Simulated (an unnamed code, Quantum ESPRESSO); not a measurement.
# LiY: vibrational entropy S against temperature, fitted and tested on a withheld row

The structure was built from a prototype and need not be the compound's stable phase.

System: LiY, 1 Y and 1 Li in the cell, space group Pm-3m. Cell as run: a = 3.716, b = 3.716, c = 3.716 Å, angles 90.0, 90.0, 90.0°, 2 atoms.

Method: DFT PBE, scalar-relativistic, plane waves, PseudoDojo norm-conserving pseudopotentials (Quantum ESPRESSO 7.5). Settings shared by all rows: cutoff 74 Ry, 10×10×10 k-mesh, Marzari-Vanderbilt occupations, smearing width 0.02 Ry, 2×2×2 q-mesh, acoustic sum rule “crystal”, DOS mesh 12×12×12. λ is 0.39 by Gaussian broadening on the dense mesh and 0.39 by the unnamed code's sums without a broadening; neither is converged in the meshes. These are harmonic frequencies at zero temperature: anharmonic shifts and linewidths and thermal expansion are left out. The q mesh stands for a supercell only 7.4 Å across, so branches between the solved wavevectors are rough. The cutoff lies under the value recommended for these files.

Harmonic thermodynamic functions per atom, summed over the density of states scaled to three modes an atom; melting is ignored.

Results; the value marked ? is withheld:

```
temperature (K)  vibrational entropy S (J/mol-atom/K)
              0                                  0.00
             50                                  4.88
            100                                 12.63
            200                                 24.96
            300                                     ?
            400                                 40.55
            500                                 45.90
            600                                 50.32
            700                                 54.09
            800                                 57.37
            900                                 60.28
           1000                                 62.88
```

**Question.** Fit the rows given and predict the vibrational entropy S at temperature = 300 K.

**Law.** At high temperature the harmonic entropy is S = 3R [ln(T/θ₀) + 1] + b/T², with kθ₀ the geometric mean of ħω, so S − 3R ln T is a straight line in 1/T² (3R = 24.943 J/(mol K), T in K). Only rows from 300 K up are used. In symbols, S − 3R ln T = c0 + c1 (10⁴/T²), with vibrational entropy S in J/mol-atom/K.

**Fit.** Least squares on 7 rows: the means are 0.026951 for 10⁴/T² and -109.25 for S − 3R ln T; the sums about the means are Sxx = 0.00210642 and Sxy = 0.0211237. So c1 = Sxy/Sxx = 10.0282 and c0 = -109.25 − c1 × 0.026951 = -109.521.

```
temperature (K)    10⁴/T²  S − 3R ln T  computed     fit  computed − fit
            400    0.0625    -108.8975     40.55  40.553          -0.003
            500      0.04    -109.1135     45.90  45.894           0.006
            600  0.027778    -109.2412     50.32  50.319           0.001
            700  0.020408    -109.3162     54.09  54.090           0.000
            800  0.015625    -109.3669     57.37  57.373          -0.003
            900  0.012346    -109.3949     60.28  60.278           0.002
           1000      0.01    -109.4229     62.88  62.882          -0.002
```

The intercept is 3R (1 − ln θ₀), so θ₀ = exp(1 − c0/3R) = 219 K, or 152 cm⁻¹.

**Prediction.** At temperature = 300 K, 10⁴/T² = 0.11111, the fit gives S − 3R ln T = -108.4068, so the law predicts 33.865 J/mol-atom/K. The computed value is 33.84 J/mol-atom/K, 0.025 below the prediction (0.1 % of it). The row lies beyond the fitted rows, so this is an extrapolation.

So the prediction fails: the law follows the fitted rows but not this one.

Wall times in the study that this comes from, which may hold more runs than are used here (PBE, LiY, 2 atoms, k-mesh 10×10×10, cutoff 74 Ry, q-mesh 2×2×2), on shared hosts:

| program | run | hardware | wall time |
| --- | --- | --- | --- |
| Quantum ESPRESSO's ph.x | phonons by linear response | 4 MPI ranks of Arm Neoverse V2 | 11 min |
| Quantum ESPRESSO's matdyn.x | phonon density of states, Eliashberg function | 1 thread of Arm Neoverse V2 | 6.8 s |

Each time is that of one step. Some steps read the files of earlier runs, which need not all be listed here.

[Host names and launcher messages were left out of these logs when they were recorded.]

[Logs are printed without paths, hosts, clocks, repeated set-up lines and the standing remarks that a program may print on its own settings, such as how far it seeks lower states.]

[Hosts, paths, dates, database ids (printed as entryN), source tags and the programs' standing remarks are cut or masked in the printed files.]
